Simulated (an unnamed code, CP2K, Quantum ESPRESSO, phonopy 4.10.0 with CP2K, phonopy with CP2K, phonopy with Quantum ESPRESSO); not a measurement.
# HfSi3 (Fm-3m): what a setting does to phonons from forces, part 3 of 3

Aim: how the phonons of HfSi3 (Fm-3m) from displaced cells move with one setting.

Quantum ESPRESSO 7.5; DFT LDA, scalar-relativistic, plane waves, JTH PAW pseudopotentials (first level; the others are named where they enter).

So far. Step 14 (Side by side: Quantum ESPRESSO LDA JTH PAW 40 (own …): The largest difference on the solved modes is 15.7 cm⁻¹, 9.3 % of the first level's highest frequency, on a mode that goes from 156 to 141 cm⁻¹. Step 17 (The two compared: Quantum ESPRESSO LDA JTH PAW 40 (own …): The largest difference on the solved modes is 15.7 cm⁻¹, 9.3 % of the first level's highest frequency, on a mode that goes from 156 to 141 cm⁻¹.

The structure was built from a prototype and need not be the compound's stable phase.

### 18. Forces on displaced atoms, cutoff 600 Ry

Level of this step: DFT LDA, Gaussian and plane waves, DZVP-MOLOPT-SR-GTH basis, GTH pseudopotentials (CP2K).

forces.py

```python
import os
import numpy as np
from ase.io import read, write
from ase.units import Rydberg
from ase.calculators.cp2k import CP2K
from glob import glob

INP = '''&FORCE_EVAL
 &DFT
  &XC
   &XC_FUNCTIONAL PADE
   &END
  &END
  &MGRID
   REL_CUTOFF 60
  &END
  &QS
   EPS_DEFAULT 1E-12
  &END
  &KPOINTS
   SCHEME MONKHORST-PACK 12 12 12
   GAMMA_CENTERED T
  &END
  &SCF
   EPS_SCF 2E-8
   SCF_GUESS ATOMIC
   ADDED_MOS 8
   &DIAGONALIZATION
   &END
   &MIXING
    METHOD BROYDEN_MIXING
    ALPHA 0.2
    NBUFFER 10
   &END
   &SMEAR
    METHOD FERMI_DIRAC
    ELECTRONIC_TEMPERATURE 1160
   &END
  &END
 &END
&END'''

def calculator(label):
    return CP2K(command='mpirun -n 4 cp2k.psmp -s', label=label, xc=None, basis_set='DZVP-MOLOPT-SR-GTH', basis_set_file='BASIS_MOLOPT',
                potential_file='GTH_POTENTIALS', pseudo_potential='GTH-PADE', cutoff=600 * Rydberg, max_scf=200,
                stress_tensor=False, print_level='MEDIUM', inp=INP)

forces = []
for name in sorted(glob('POSCAR-*')):
    atoms = read(name, format='vasp')
    atoms.calc = calculator(name.replace('POSCAR', 'disp'))
    forces.append(atoms.get_forces())
    print(name, 'energy', round(atoms.get_potential_energy(), 6), 'eV  largest force', round(float(abs(forces[-1]).max()), 5), 'eV/A', flush=True)
    atoms.calc.close()
np.save('forces.npy', np.array(forces))
```

POSCAR

```
Hf Si
 1.0000000000000000
    -3.1687938000000013    0.0000000000000000    3.1687938000000004
     0.0000000000000000    3.1687938000000004    3.1687938000000004
    -3.1687938000000013    3.1687938000000004    0.0000000000000000
 Hf  Si 
   1   3
Direct
 -0.0000000000000000  0.0000000000000000 -0.0000000000000000
  0.5000000000000000  0.5000000000000000  0.5000000000000000
  0.7499999999999999  0.7500000000000001  0.7500000000000001
  0.2500000000000000  0.2500000000000000  0.2500000000000000
```

displace.py

```python
import phonopy
from phonopy.interface.calculator import read_crystal_structure, write_supercells_with_displacements

cell, info = read_crystal_structure('POSCAR', interface_mode='vasp')
ph = phonopy.Phonopy(cell, supercell_matrix=[1, 1, 1], primitive_matrix='P')
ph.generate_displacements(distance=0.02)
write_supercells_with_displacements('vasp', ph.supercell, ph.supercells_with_displacements)
ph.save('phonopy_disp.yaml')
print(len(ph.supercells_with_displacements), 'displaced supercells of', len(ph.supercell), 'atoms')
```

Launch:

```bash
> python displace.py
> python forces.py
```

The program printed:

```text
POSCAR-001 energy -1671.855343 eV  largest force 0.0424 eV/A
POSCAR-002 energy -1671.855982 eV  largest force 0.00276 eV/A
POSCAR-003 energy -1671.855495 eV  largest force 0.03172 eV/A
```

The largest force components lie between 0.0028 and 0.042 eV/Å; forces this small want a tight SCF.

### 19. From forces to phonons, cutoff 600 Ry

phonons.py

```python
import numpy as np
import phonopy

ph = phonopy.load('phonopy_disp.yaml', produce_fc=False, is_nac=False)
f = np.load('forces.npy')
ph.forces = f - f.mean(axis=1, keepdims=True)
ph.produce_force_constants()
ph.symmetrize_force_constants()
ph.run_qpoints([[0, 0, 0]])
print('THz', np.round(ph.qpoints.frequencies[0], 3))
ph.set_irreps([0, 0, 0], degeneracy_tolerance=0.05)
ph.show_irreps()
```

Launch:

```bash
> python phonons.py
```

The program printed:

```text
THz [-1.38  -1.38  -1.38  -0.    -0.     0.     4.216  4.216  4.216  5.056
  5.056  5.056]

-------------------------------
  Irreducible representations
-------------------------------
q-point: [0. 0. 0.]
Point group: m-3m
Point group at q-point: m-3m

Original rotation matrices:

     1         2         3         4         5         6
 --------  --------  --------  --------  --------  --------
  1  0  0  -1  0  0   1  1  1  -1 -1 -1   0  1  0   0 -1  0
  0  1  0   0 -1  0   0  0 -1   0  0  1   1  0  0  -1  0  0
  0  0  1   0  0 -1  -1  0  0   1  0  0  -1 -1 -1   1  1  1

     7         8         9        10        11        12
 --------  --------  --------  --------  --------  --------
[...]
13        14        15        16        17        18
 --------  --------  --------  --------  --------  --------
[...]
37        38        39        40        41        42
[...]
43        44        45        46        47        48
[...]
Transformation matrix:

-0.500  0.000 -0.500
 0.000  0.500  0.500
 0.500  0.500  0.000
[...]
C4^2       sgh       C2        sgd       C3        S6
[...]
C2        sgd       C3        S6        C4        S4
[...]
C3        S6        C2        sgd       C3        S6
[...]
C4        S4        C3        S6        C4        S4
[...]
C3        S6        C2        sgd       C3        S6
 --------  --------  --------  --------  --------  --------
[...]
C2        sgd       C3        S6        C4        S4
 --------  --------  --------  --------  --------  --------
[...]
0  0 -1   0  0  1   0  0 -1   0  0  1   0  0 -1   0  0  1
  0 -1  0   0  1  0  -1  0  0   1  0  0   0  1  0   0 -1  0

Character table:

  1 (  -1.380): T1u
    ( 3,   0.0) ( 3, 180.0) ( 1,   0.0) ( 1, 180.0) ( 1, 180.0) ( 1,   0.0)
    ( 1,   0.0) ( 1, 180.0) ( 1, 180.0) ( 1,   0.0) ( 1, 180.0) ( 1,   0.0)
    ( 1, 180.0) ( 1,   0.0) ( 1, 180.0) ( 1,   0.0) ( 0,   0.0) ( 0,   0.0)
[...]
4 (  -0.000): T1u
[...]
7 (   4.216): T1u
[...]
10 (   5.056): T2g
[...]
( 0,   0.0) ( 0,   0.0) ( 1,   0.0) ( 1,   0.0) ( 0,   0.0) ( 0,   0.0)
    ( 1,   0.0) ( 1,   0.0) ( 0,   0.0) ( 0,   0.0) ( 1, 180.0) ( 1, 180.0)
```

The highest optical mode goes from 169.3 cm⁻¹ in the first run to 168.7 cm⁻¹ in the same cell.

### 20. Side by side: Quantum ESPRESSO LDA JTH PAW 40 (own cell) and CP2K LDA DZVP-MOLOPT-SR-GTH 600

Optical modes, paired by symmetry label. Frequencies side by side, by row:

```tsv
q (reciprocal lattice)	mode	Quantum ESPRESSO LDA JTH PAW 40 (own cell) (cm⁻¹)	CP2K LDA DZVP-MOLOPT-SR-GTH 600 (cm⁻¹)
0 0 0	1	-47.87	-46.03
0 0 0	2	-47.87	-46.03
0 0 0	3	-47.87	-46.03
0 0 0	7	156.4	140.6
0 0 0	8	156.4	140.6
0 0 0	9	156.4	140.6
0 0 0	10	169.3	168.7
0 0 0	11	169.3	168.7
0 0 0	12	169.3	168.7
```

The largest difference on the solved modes is 15.7 cm⁻¹, 9.3 % of the first level's highest frequency, on a mode that goes from 156 to 141 cm⁻¹.

### 21. The ladder

Results are set side by side.

Optical modes at the zone centre, no LO-TO term. Levels:

```tsv
level	volume (Å³/atom)	highest (cm⁻¹)	median (cm⁻¹)	lowest optical (cm⁻¹)	imaginary modes
Quantum ESPRESSO LDA JTH PAW 40 (own cell)	15.91	169.3	156.4	-47.9	3
CP2K LDA DZVP-MOLOPT-SR-GTH 900	15.91	168.7	140.6	-46	3
CP2K LDA DZVP-MOLOPT-SR-GTH 150	15.91	168.7	140.6	-46	3
CP2K LDA DZVP-MOLOPT-SR-GTH 250	15.91	168.7	140.6	-46	3
CP2K LDA DZVP-MOLOPT-SR-GTH 400	15.91	168.7	140.6	-46	3
CP2K LDA DZVP-MOLOPT-SR-GTH 600	15.91	168.7	140.6	-46	3
```

The highest mode spans 168.7 to 169.3 cm⁻¹ over the rows.

### 22. Summary of results

| Quantity | Value |
| --- | --- |
| space group after relaxation | Fm-3m |
| highest and lowest optical mode, Quantum ESPRESSO LDA JTH PAW 40 (own cell) | 169 and -48 cm⁻¹ |
| highest and lowest optical mode, CP2K LDA DZVP-MOLOPT-SR-GTH 900 | 169 and -46 cm⁻¹ |
| highest and lowest optical mode, CP2K LDA DZVP-MOLOPT-SR-GTH 150 | 169 and -46 cm⁻¹ |
| highest and lowest optical mode, CP2K LDA DZVP-MOLOPT-SR-GTH 250 | 169 and -46 cm⁻¹ |
| highest and lowest optical mode, CP2K LDA DZVP-MOLOPT-SR-GTH 400 | 169 and -46 cm⁻¹ |
| highest and lowest optical mode, CP2K LDA DZVP-MOLOPT-SR-GTH 600 | 169 and -46 cm⁻¹ |
| highest optical zone-centre mode (no LO-TO term) (first level) | 169.3 cm⁻¹ |

**Reading.** Beside CP2K LDA DZVP-MOLOPT-SR-GTH 900, CP2K LDA DZVP-MOLOPT-SR-GTH 150, CP2K LDA DZVP-MOLOPT-SR-GTH 250, CP2K LDA DZVP-MOLOPT-SR-GTH 400 and CP2K LDA DZVP-MOLOPT-SR-GTH 600 hold all modes within the tolerance of 2 cm⁻¹, so every setting tried is enough at that level. Against the plane-wave reference CP2K LDA DZVP-MOLOPT-SR-GTH 900 misses by 5.4 % of its highest frequency (root mean square), an offset that the series doesn't resolve (program, basis, potentials). With Quantum ESPRESSO LDA the optical modes of HfSi3 at the zone centre run from 48i to 169 cm⁻¹, so the structure is a saddle point at this level. Every level has imaginary modes at the zone centre, so this structure is a saddle point. All members share one cell. These are harmonic frequencies at zero temperature: anharmonic shifts and linewidths and thermal expansion are left out. Spin-orbit coupling is left out, which can matter for the heavy elements here. In a metal the frequencies hang on the k mesh and the smearing, most of all near Kohn anomalies. The unnamed code's run uses PAW files made for PBE under another functional. The structure is a hypothetical one, built on a prototype. The electrons are smeared by 0.0999611 eV in the forces, which acts like an electron temperature; in a metal or semimetal, modes can move by several per cent with it and with the k mesh.

[Host names and launcher messages were left out of these logs when they were recorded.]

[Logs are printed without paths, hosts, clocks, repeated set-up lines and the standing remarks that a program may print on its own settings, such as how far it seeks lower states.]

[Hosts, paths, dates, database ids (printed as entryN), source tags and the programs' standing remarks are cut or masked in the printed files.]
